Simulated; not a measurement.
Computed results, one entry a study.

```
K2GaSn, from a guessed structure to a relaxed one
1.0
     5.52886   -4.15394    0.00000
     5.52886    4.15394    0.00000
     0.00000    0.00000    6.41668
Sn Ga K
2 2 4
Direct
  0.76231 0.23769 0.75000
  0.23769 0.76231 0.25000
  0.50000 0.50000 0.50000
  0.50000 0.50000 0.00000
  0.67141 0.98719 0.25000
  0.32859 0.01281 0.75000
  0.98719 0.67141 0.75000
  0.01281 0.32859 0.25000
# method: DFT, PBE, plane-wave PAW, files of the set soft_1, scalar-relativistic, no spin, cell and ions relaxed at zero pressure; PAW set soft_1 (and 1 further level or step)
# program: unnamed code
# settings of one run: cutoff 420 eV, 4×4×4 k-mesh, Fermi-Dirac occupations, smearing width 0.05 eV, PAW set soft 1
# cost: 2 runs, 54 s in all on 4 threads of Arm Neoverse V2, shared host (the runs of this entry)
# notes: Bands cross the Fermi level, so it is a metal or semimetal at this level.
# space group, relaxed: Cmcm
# conventional cell: a = 11.058, b = 8.308, c = 6.417 Å; α = 90.0°, β = 90.0°, γ = 90.0°
# volume per atom: 36.84 Å³ (guess 40.19)
```

[Logs are printed without paths, hosts, clocks, repeated set-up lines and the standing remarks that a program may print on its own settings, such as how far it seeks lower states.]

[Hosts, paths, dates, database ids (printed as entryN), source tags and the programs' standing remarks are cut or masked in the printed files.]
